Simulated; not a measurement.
Entries from a set of simulations; values are calculated unless marked as measured.

Al(111) / 5.0 Å / 5 layers Pd(111) / 4.5 Å / Al(111): current against voltage. The cell holds 27 atoms: 22 Al and 5 Pd. Cell: a = 2.862 Å, b = 2.862 Å, c = 78.537 Å, α = 90.0°, β = 90.0°, γ = 120.0°. It derives from Al and Pd. Regions: left lead, 11 atoms (11 Al); right lead, 11 atoms (11 Al); film, 5 atoms (5 Pd). Vacuum lies along c. The calculation used plane-wave DFT, PBE, PAW files; density and current solved under bias between two reservoirs (Landauer), atoms on ideal sites; PAW set soft_1, with cutoff 420 eV, 8×8×1 k-mesh, Fermi-Dirac occupations, smearing width 0.1 eV, lead face Al(111), film Pd(111), film layers 5, gap left 5 Å, gap right 4.5 Å, PAW set soft 1 in one of its runs. The conductance at 0 V, with the probe is 4.5e13 S/m², the current density at 0.5 V, with the probe is 2.47e13 A/m² and the voltage drop at 0.5 V, with the probe is 0.486 V. It took 2 runs, 5.6 min in all on 4 threads of Intel Xeon Platinum 8488C (Sapphire Rapids), shared host (the runs of this entry). With the voltage probe the junction passes 2.5e13 A/m² at 0.5 V and has a conductance of 4.5e13 S/m² at 0 V. With 0.041 G0 per surface cell the junction is in the tunnelling regime. The program's warnings: xc potential rough in thin density. On every other k-point the current with the probe differs by up to 3.1 % (at 0.5 V), a sign, though no proof, that the mesh serves.

[Hosts, paths, dates, database ids (printed as entryN), source tags and the programs' standing remarks are cut or masked in the printed files.]
